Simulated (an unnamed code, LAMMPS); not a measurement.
# A frame of amorphous polycarbonate of ethylene (as short chains C26O24H38) from 300 K (176 atoms): where an added charge goes, part 2 of 4

Aim: add and remove one electron in a frame of amorphous polycarbonate of ethylene (as short chains C26O24H38) from 300 K (176 atoms), with atoms held and relaxed, and read trapping energy and localisation.

unnamed code; Kohn-Sham DFT, PBE+D3(BJ), PAW (set soft_2), plane waves.

The cell: 52 C, 48 O and 76 H. The network of contacts between molecules at the start is that of the classical potential that made the cell. Only the Γ point is sampled, in a cell whose shortest periodic width is 12 Å.

So far. Step 2 (Single point at the start): The r.m.s. force at the start is 0.94 eV/Å. Step 3 (Relaxation): The relaxation converged after 20 steps, 7.61 eV below its start, with a largest force component of 0.021 eV/Å.

**4. Single point at the relaxed geometry**

The electronic structure is read at the final geometry, in a run of its own.

The input, input.yaml:

```yaml
crystal:
  lattice:
    - [11.72878, 0.0, 0.0]
    - [0.0, 11.72878, 0.0]
    - [0.0, 0.0, 11.72878]
  atoms:
    - { symbol: C, position: [0.08156, 0.52236, 0.98334] }
    - { symbol: O, position: [0.03485, 0.5973, 0.07028] }
    - { symbol: C, position: [0.10948, 0.63683, 0.14795] }
    - { symbol: O, position: [0.2119, 0.62305, 0.14729] }
    - { symbol: O, position: [0.0501, 0.69364, 0.22778] }
    - { symbol: C, position: [0.11706, 0.74595, 0.31746] }
    [... 164 atom lines left out ...]
    - { symbol: H, position: [0.16441, 0.40869, 0.17254] }
    - { symbol: H, position: [0.10787, 0.49791, 0.37019] }
    - { symbol: H, position: [0.09314, 0.35592, 0.41821] }
    - { symbol: H, position: [0.96088, 0.47101, 0.22394] }
    - { symbol: H, position: [0.94862, 0.32396, 0.25845] }
    - { symbol: H, position: [0.90649, 0.42843, 0.35849] }
kpoints:
  mp_grid: { grid: [1, 1, 1] }
hamiltonian:
  xc: pbe
  dispersion: d3bj
scf:
  occupations: { method: fermi_dirac, width: 0.05 }
output:
  forces: true
  stress: true
  populations: true
  dos:
    method: { smearing: { sigma: 0.15 } }
    de: 0.1
    projected: { site_lists: { C: [C], H: [H], O: [O] } }
  eigenvalues: true
  write_density: true
  write_potential: true
  volumetric_format: npy
  elf: true
```

The run is started by

```bash
$ dft run input.yaml --threads 4 --pin off --max-ram 8192MiB --backend cpu --events-out ev --progress --plain --runs-dir out
```

Numbers of over 12 decimals in the logs are rounded to 6 here.

Log:

```text
[...]
Crystal: 176 atoms, lattice volume = 1613.461 Å³
Basis set: ecut = 420 eV, 31463 PW (Γ), exchange–correlation on 160×160×160 points (8 copies of the dense FFT grid, shifted against one another)
Bands: 462, of which v1, the nominal top of the filled ones, is band 286 counted from 1 (285 counted from 0)
Symmetry: 1 space group operations
[...]
k-points: 1
[...]
SCF iter   1: F=—  HF=-41481.758577 eV  |F-HF|=—  |Δ(HF+E_count)|=         —  Δρ=5.15e-3  dr2=5.96e-1  ethr=1.77e-3  ⟨swp⟩=6.0  Hψ=2054  notcnv=0  defer=19
[...]
SCF iter  10: F=-41481.619065 eV  HF=-41481.619065 eV  |F-HF|=1.35e-8  |Δ(HF+E_count)|=   9.17e-8  Δρ=1.49e-6  dr2=3.49e-8  ethr=1.75e-11  ⟨swp⟩=18.0  Hψ=3789  notcnv=0
SCF 1 converged in 10 iterations: F = -41481.619065 eV  dr2 = 3.49e-8
[...]
WARN: The input density's exchange-correlation potential varies sharply where the density is thin. Do not read a vacuum level from v_tot or v_xc, or from such a field of the output density. On a cell that repeats whose density bears no net charge and no dipole along the vacuum's axis use v_es (v_loc + v_h of the components); [...]
SCF converged after 10 iterations
Free energy (F): -41481.619065 eV
[...]
Internal energy: -41481.619065 eV  (E = F + TS)
E sigma→0 (E₀):  -41481.619065 eV
Fermi energy:    2.896894 eV
[...]
--- Forces (eV/Å), atoms counted from 1 ---
  atom   1  C      0.00034038    -0.00880908    -0.00678709
  atom   2  O      0.00310720     0.00521308    -0.00122943
  atom   3  C     -0.01981509    -0.01920821     0.02023968
  atom   4  O      0.00708341     0.00412610    -0.00665434
  atom   5  O     -0.00330482     0.00579208    -0.00983740
  atom   6  C     -0.00059917     0.00077151     0.00696317
  atom   7  C      0.00677656    -0.00077487     0.00140489
  atom   8  O     -0.00117224     0.00717484    -0.00188517
  atom   9  C     -0.00017301    -0.00652772    -0.00069093
  atom  10  O     -0.00176132     0.00336754     0.00134671
  atom  11  O     -0.00275458     0.00090292     0.00174853
  atom  12  C      0.00132939    -0.00163755    -0.00788679
  atom  13  C     -0.00603333     0.00168764    -0.00551396
  atom  14  O      0.00350277     0.00246882    -0.00203060
[...]
atom 175  H      0.00351963     0.01818112     0.00642018
  atom 176  H      0.00954253    -0.00174522    -0.01052095
  max |Σ_I F_I| component: 2.61e-5 eV/Å
--- Stress (GPa, compression-positive) ---
        1.390476       0.064493       0.084741
        0.064493       1.206167      -0.114347
        0.084741      -0.114348       1.075409
  P = ⅓ Tr σ = 1.2240 GPa (12.240 kbar)
--- Band table (eV) ---
[...]
--- Löwdin populations: 176 sites ---
  site symbol       q [e]
     0      C      4.2417
     1      O      6.2851
     2      C      3.3051
[...]
175      H      0.8150
  spilling = 0.012356 (of n_electrons = 572.000000)
```

The job ended after 31 s (4 threads of Intel Xeon Platinum 8488C (Sapphire Rapids), shared host; peak memory 2.3 GiB; 1.9 min of CPU time).

The program notes that the exchange-correlation potential is rough where the density is thin.

Read from the output:

```yaml
free_energy: -41481.6191 eV
free_energy_per_atom: -235.6910 eV/atom
scf_cycles: 10
pressure: 1.224 GPa
r_m_s_force_component: 0.00473 eV/Å
longest_force: 0.03422 eV/Å
fermi_energy: 2.897 eV
spacing_of_highest_filled_and_lowest_empty_level: 5.835 eV
spilling_of_the_projection: 0.01236
```

Löwdin charges by element and coordination (they lack the spilled electrons, 0.040 e an atom on average):

| element | coordination | atoms | mean charge (e) | spread | least | most |
| --- | --- | --- | --- | --- | --- | --- |
| C | all | 52 | 0.144 | 0.381 | -0.447 | 0.715 |
| C | 3 | 16 | 0.701 | 0.0074 | 0.684 | 0.715 |
| C | 4 | 36 | -0.103 | 0.101 | -0.447 | -0.0492 |
| H | all | 76 | 0.201 | 0.0146 | 0.147 | 0.232 |
| O | all | 48 | -0.327 | 0.0792 | -0.454 | -0.251 |
| O | 1 | 16 | -0.438 | 0.0109 | -0.454 | -0.414 |
| O | 2 | 32 | -0.271 | 0.0097 | -0.285 | -0.251 |

Density of states as counts of states in windows of 1 eV (from the Fermi level), total and the larger projections:

| from (eV) | to (eV) | total | O p | C p | H s | O s | C s |
| --- | --- | --- | --- | --- | --- | --- | --- |
| -14 | -13 | 12.8 | 3.9 | 2.3 | 1.9 | 0.5 | 4.1 |
| -13 | -12 | 13.4 | 3.6 | 2.7 | 2.4 | 0.5 | 4.0 |
| -12 | -11 | 12.7 | 3.5 | 4.1 | 1.9 | 0.9 | 2.2 |
| -11 | -10 | 35.0 | 10.8 | 12.8 | 5.2 | 2.2 | 3.3 |
| -10 | -9 | 34.4 | 13.6 | 13.0 | 3.6 | 2.2 | 1.4 |
| -9 | -8 | 53.1 | 26.1 | 15.9 | 3.8 | 5.6 | 1.0 |
| -8 | -7 | 48.0 | 18.1 | 20.2 | 6.2 | 2.3 | 0.6 |
| -7 | -6 | 49.2 | 18.0 | 21.3 | 7.5 | 1.5 | 0.4 |
| -6 | -5 | 50.0 | 22.1 | 16.1 | 8.4 | 2.4 | 0.3 |
| -5 | -4 | 46.9 | 26.8 | 11.1 | 7.3 | 0.9 | 0.3 |
| -4 | -3 | 75.6 | 60.9 | 8.1 | 5.3 | 0.2 | 0.3 |
| -3 | -2 | 3.8 | 3.3 | 0.3 | 0.1 | 0.0 | 0.0 |
| -2 | 2 | 0.0 | 0.0 | 0.0 | 0.0 | 0.0 | 0.0 |
| 2 | 3 | 7.2 | 2.4 | 3.4 | 0.6 | 0.1 | 0.2 |
| 3 | 4 | 40.2 | 10.9 | 17.3 | 4.1 | 1.2 | 2.0 |
| 4 | 5 | 29.5 | 2.0 | 8.8 | 6.2 | 2.2 | 3.3 |

Between -26 and -14 eV lie 137 more states.

The levels nearest the highest filled one (over half full), pooled over k-points and spins:

| level less the highest filled one (eV) | occupation |
| --- | --- |
| -0.202 | 2 |
| -0.159 | 2 |
| -0.128 | 2 |
| -0.106 | 2 |
| -0.0634 | 2 |
| 0 | 2 |
| 5.84 | 0 |
| 5.89 | 0 |
| 5.91 | 0 |
| 5.98 | 0 |
| 6.00 | 0 |
| 6.04 | 0 |

ELF in the ac plane at fractional y = 0.075, with atoms of C and O and H within 0.2 Å of it. It is the smooth field of the valence electrons, not physical close to the nuclei.

Ten even steps from '0' (0.01 × 1e-1) to '9' (9.97 × 1e-1), each cell a mean:
```
022100000000012210000000025776300
799610011000356520036410000121002
999710488400245200499960000000006
798622799820000002799981001455202
244312699610023212589850026888610
566410233100599855433210058856732
746740000001899965641000048867646
768850000000478757984000003455326
257620011100013468995000000014653
001000000001100136761000011114774
200024421136861001200001356413776
000037875447996100000245447620243
000136534534685100005899625741000
233335347620010000017999867872001
554323589950000000003899645530013
434420168620110000000132100000013
456520011003674100000000002565212
134410000036897312465200015898520
000000000136777535999710014687630
431000000013544436999810000246754
998400000256774102577400001124569
999710003687466200011000256666569
775200003688776310000000478857645
100000000245432110000000268877510
```
Columns run along a (11.7 Å), rows up along c (11.7 Å). Atoms in or near the plane, at fractional coordinates: C at (0.76, 0.49), C at (0.94, 0.69), O at (0.86, 0.75), O at (0.05, 0.71), O at (0.37, 0.09), H at (0.69, 0.44), H at (0.04, 0.89), H at (0.61, 0.84), H at (0.43, 0.73), C at (0.21, 0.45), O at (0.85, 0.04), H at (0.01, 0.11).

Valence density in the ac plane at fractional y = 0.075, with atoms of C and O and H within 0.2 Å of it. It is the smooth field of the valence electrons, not physical close to the nuclei.

Values in e/Å³, 13 rows by 16 columns, each cell a mean:
```
0.1 0.1 0.0 0.0 0.0 0.0 0.2 0.2 0.0 0.0 0.0 0.0 0.1 0.4 0.2 0.0
0.7 0.5 0.1 0.3 0.2 0.0 0.1 0.1 0.1 0.4 0.3 0.0 0.0 0.1 0.1 0.1
0.6 0.5 0.2 0.4 0.2 0.0 0.1 0.2 0.3 0.5 0.3 0.0 0.2 2.1 1.5 0.2
3.9 2.7 0.1 0.0 0.0 0.0 0.6 1.4 1.1 0.4 0.0 0.0 0.3 3.1 2.9 1.4
1.2 0.8 0.1 0.0 0.0 0.0 0.1 0.5 1.1 0.4 0.0 0.0 0.1 0.2 0.9 1.1
0.1 0.0 0.1 0.2 0.1 0.1 0.1 0.1 0.1 0.1 0.0 0.2 0.5 0.3 0.5 0.5
0.0 0.1 0.6 1.3 0.6 0.3 0.2 0.0 0.0 0.0 0.2 1.2 1.6 0.6 0.1 0.1
0.4 0.5 0.7 1.4 0.8 0.1 0.0 0.0 0.0 0.0 0.3 0.9 0.6 0.3 0.1 0.1
1.5 1.1 0.2 0.2 0.2 0.1 0.1 0.0 0.0 0.0 0.0 0.0 0.0 0.1 0.1 0.3
0.4 0.3 0.0 0.0 0.0 0.4 1.1 0.4 0.2 0.2 0.0 0.0 0.1 0.8 1.0 0.3
0.2 0.0 0.0 0.0 0.1 0.6 1.4 0.5 0.4 0.6 0.1 0.0 0.1 0.4 0.9 0.5
0.9 0.1 0.0 0.0 0.2 2.9 3.6 0.4 0.1 0.1 0.0 0.0 0.1 1.0 1.2 1.3
0.1 0.0 0.0 0.0 0.1 1.1 1.4 0.2 0.0 0.0 0.0 0.0 0.5 4.5 2.1 0.3
```
Columns run along a (11.7 Å), rows up along c (11.7 Å). Atoms in or near the plane, at fractional coordinates: C at (0.76, 0.49), C at (0.94, 0.69), O at (0.86, 0.75), O at (0.05, 0.71), O at (0.37, 0.09), H at (0.69, 0.44), H at (0.04, 0.89), H at (0.61, 0.84), H at (0.43, 0.73), C at (0.21, 0.45), O at (0.85, 0.04), H at (0.01, 0.11).

The highest filled and lowest empty levels differ by 5.84 eV (at Γ alone); a semilocal functional tends to put such gaps too low. In a disordered cell it changes from sample to sample, and tail or defect levels can set it. Mean Löwdin charges: C +0.14, H +0.20, O -0.33 e (they miss 1.2 % of the electrons, so they add up to more than the cell's charge). The largest share in the top eV of filled states is O p (82 % of the projected weight), and in the lowest eV of empty states C p (50 % of the projected weight).

**5. An extra electron, atoms held**

The electron count changes by one with the atoms held: a vertical process, on a uniform background, with spin and a narrow Fermi–Dirac smearing. Its energy against the neutral cell hangs on the program's zero of potential.

The input, input.yaml:

```yaml
crystal:
  lattice:
    - [11.72878, 0.0, 0.0]
    - [0.0, 11.72878, 0.0]
    - [0.0, 0.0, 11.72878]
  atoms:
    [... the 176 atom lines of step 4 ...]
total_charge: -1
kpoints:
  mp_grid: { grid: [1, 1, 1] }
hamiltonian:
  xc: pbe
  dispersion: d3bj
scf:
  occupations: { method: fermi_dirac, width: 0.01 }
  lower_state_search: "off"
output:
  forces: true
  stress: true
  populations: intrinsic
  dos:
    method: { smearing: { sigma: 0.08 } }
    de: 0.1
    projected: { site_lists: { C: [C], H: [H], O: [O] } }
  eigenvalues: true
  write_density: true
  write_potential: true
  volumetric_format: npy
magnetization:
  spin_polarized: true
  initial_magnetization: 1
```

Log:

```text
[...]
Crystal: 176 atoms, lattice volume = 1613.461 Å³
Basis set: ecut = 420 eV, 31463 PW (Γ), exchange–correlation on 160×160×160 points (8 copies of the dense FFT grid, shifted against one another)
Bands: 463, of which v1, the nominal top of the filled ones, is band 287 counted from 1 (286 counted from 0)
Symmetry: 1 space group operations
[...]
k-points: 1
[...]
Starting moments: Σ|m| = 1 μB on 176 of 176 sites
[...]
SCF iter   1: F=—  HF=-41565.819209 eV  |F-HF|=—  |Δ(HF+E_count)|=         —  Δρ=6.35e-2 (↑6.33e-2 ↓6.35e-2)  dr2=2.71e2  dr2_m=1.95e-2  M=1.000 μB ∫|m|=1.015 μB  β_m=1.00  ethr=3.10e-3  ⟨swp⟩=6.0  Hψ=3634  notcnv=0  defer=234
[...]
spin=Collinear: Resta preconditioning applied to the charge; magnetization (m = ρ↑ − ρ↓) channel mixes plain (no charge-response kernel on spin).
SCF iter   2: F=—  HF=-41509.985312 eV  |F-HF|=—  |Δ(HF+E_count)|=         —  Δρ=4.04e-2 (↑4.03e-2 ↓4.04e-2)  dr2=9.86e1  dr2_m=2.07e-3  M=0.999 μB ∫|m|=1.035 μB  β_m=0.30  ethr=3.10e-3  ⟨swp⟩=3.0  Hψ=1604  notcnv=0  defer=338
[...]
SCF iter   9: F=—  HF=-41475.749523 eV  |F-HF|=—  |Δ(HF+E_count)|=   1.39e-2  Δρ=4.92e-4 (↑4.92e-4 ↓3.20e-4)  dr2=6.18e-3  dr2_m=1.54e-3  M=0.944 μB ∫|m|=0.979 μB  β_m=0.30  ethr=3.44e-6  ⟨swp⟩=2.5  Hψ=1051  notcnv=0  defer=314
[...]
spin-set hold released at iteration 9 (site moments contracting): the magnetisation degrees of freedom join the quasi-Newton model from the next iteration; the mixer history was flushed
SCF iter  10: F=—  HF=-41475.752230 eV  |F-HF|=—  |Δ(HF+E_count)|=   2.71e-3  Δρ=3.68e-4 (↑3.68e-4 ↓2.52e-4)  dr2=3.77e-3  dr2_m=9.31e-4  M=0.948 μB ∫|m|=0.985 μB  β_m=0.65  ethr=1.08e-6  ⟨swp⟩=2.5  Hψ=653  notcnv=0  defer=314
SCF iter  11: F=—  HF=-41475.758135 eV  |F-HF|=—  |Δ(HF+E_count)|=   5.91e-3  Δρ=3.48e-4 (↑3.48e-4 ↓7.99e-5)  dr2=5.73e-3  dr2_m=4.11e-4  M=0.954 μB ∫|m|=1.000 μB  β_m=0.60  ethr=6.58e-7  ⟨swp⟩=3.5  Hψ=1243  notcnv=0  defer=314
[...]
SCF iter  23: F=-41475.758778 eV  HF=-41475.758778 eV  |F-HF|=5.54e-9  |Δ(HF+E_count)|=   2.46e-9  Δρ=5.34e-7 (↑5.34e-7 ↓1.83e-7)  dr2=1.18e-8  dr2_m=1.12e-9  M=0.920 μB ∫|m|=0.968 μB  β_m=0.52  ethr=8.82e-12  ⟨swp⟩=6.0  Hψ=4069  notcnv=0
SCF iter  24: F=-41475.758778 eV  HF=-41475.758778 eV  |F-HF|=2.62e-10  |Δ(HF+E_count)|=   1.58e-9  Δρ=2.09e-7 (↑2.09e-7 ↓1.05e-7)  dr2=1.70e-9  dr2_m=2.46e-10  M=0.920 μB ∫|m|=0.968 μB  ethr=2.06e-12  ⟨swp⟩=6.5  Hψ=4093  notcnv=0
SCF 1 converged in 24 iterations: F = -41475.758778 eV  dr2 = 1.70e-9
[...]
SCF converged after 24 iterations
Magnetization: 0.9199 μB (286.9599 up, 286.0401 down)
Absolute magnetization: 0.9708 μB (∫|ρ↑−ρ↓|, with the PAW one-centre terms)
[...]
Per-site moments (μB) at R_I (Å): [(0.000545516, 0.449971), (0.000702921, 0.555118), (0.00543375, 0.499995), (0.00285742, 0.499995), (0.00130958, 0.554302), [...]
Free energy (F): -41475.758778 eV
[...]
Internal energy: -41475.746343 eV  (E = F + TS)
E sigma→0 (E₀):  -41475.752561 eV
Entropy (-TS):   -0.012435 eV (-0.071 meV/atom)
Fermi energy:    5.885862 eV
[...]
Σ components = -41475.758778   (vs F -41475.758778, Δ=0.00e0)
--- Forces (eV/Å), atoms counted from 1 ---
  atom   1  C     -0.00817587     0.01517559     0.01364431
  atom   2  O     -0.04257278    -0.04339631    -0.06742771
  atom   3  C     -0.04640873    -0.01036019     0.00228380
  atom   4  O      0.15925002    -0.03266681    -0.00598584
[...]
atom 176  H     -0.00703050     0.00265492    -0.00677059
  max |Σ_I F_I| component: 1.46e-5 eV/Å
--- Stress (GPa, compression-positive) ---
        1.559761       0.071632       0.035996
        0.071632       1.458039      -0.099505
        0.035997      -0.099507       1.253500
  P = ⅓ Tr σ = 1.4238 GPa (14.238 kbar)
--- Band table (eV) ---
[...]
--- intrinsic populations: 176 sites ---
  site symbol       q [e]    m [muB]
     0      C      4.3210     0.0040
     1      O      6.3441     0.0012
     2      C      3.3615     0.0174
[...]
175      H      0.8270     0.0024
  spilling = -0.000000 (of n_electrons = 573.000000)
```

Wall time 89 s (4 threads); peak memory 3.9 GiB; 5.7 min of CPU time.

An extra electron, atoms held: the energy stands 5.86 eV above that of the reference, with a moment of 0.92 μB.

The levels nearest the highest filled one (over half full), pooled over k-points and spins:

| level less the highest filled one (eV) | occupation |
| --- | --- |
| -5.94 | 1 |
| -5.92 | 1 |
| -5.91 | 1 |
| 0 | 0.763 |
| 0.0262 | 0.19 |
| 0.0435 | 0.04 |
| 0.062 | 0.007 |
| 0.0989 | 0 |

Spin density in the ac plane at fractional y = 0.075, with atoms of C and O and H within 0.2 Å of it.

Ten even steps from '0' (-0.54 × 1e-3 e/Å³) to '9' (4.58 × 1e-3 e/Å³), each cell a mean:
```
111111111111111111111111111111111
111111111111111111111111111111111
111111111111111111111111111111111
111111111111111111111111111111111
111111111111111111111111111121111
121111111111110011111111111164111
155111111111111222111111111122111
112111111111111354211111111111221
111111111111111122111111111111111
111111111111111111111111222111111
111111111111133322222111112211111
111111111111245433332210111111111
221111133111245444444420683011122
432111122111234445556640353111223
883111101111223344555541011111124
552111111111112233443321111111112
113222222111111122222211111111111
112222222112452111111111111110011
112222222113751001001111111121111
112222222112211111000111111111111
112222221113101111111111111111111
111222221129600111111111111351143
111122211114311221111111111592122
111111111111111211111111111341111
```
Columns run along a (11.7 Å), rows up along c (11.7 Å). Atoms in or near the plane, at fractional coordinates: C at (0.76, 0.49), C at (0.94, 0.69), O at (0.86, 0.75), O at (0.05, 0.71), O at (0.37, 0.09), H at (0.69, 0.44), H at (0.04, 0.89), H at (0.61, 0.84), H at (0.43, 0.73), C at (0.21, 0.45), O at (0.85, 0.04), H at (0.01, 0.11).

[end of part 2 of 4]

[Logs are printed without paths, hosts, clocks, repeated set-up lines and the standing remarks that a program may print on its own settings, such as how far it seeks lower states.]

[Hosts, paths, dates, database ids (printed as entryN), source tags and the programs' standing remarks are cut or masked in the printed files.]
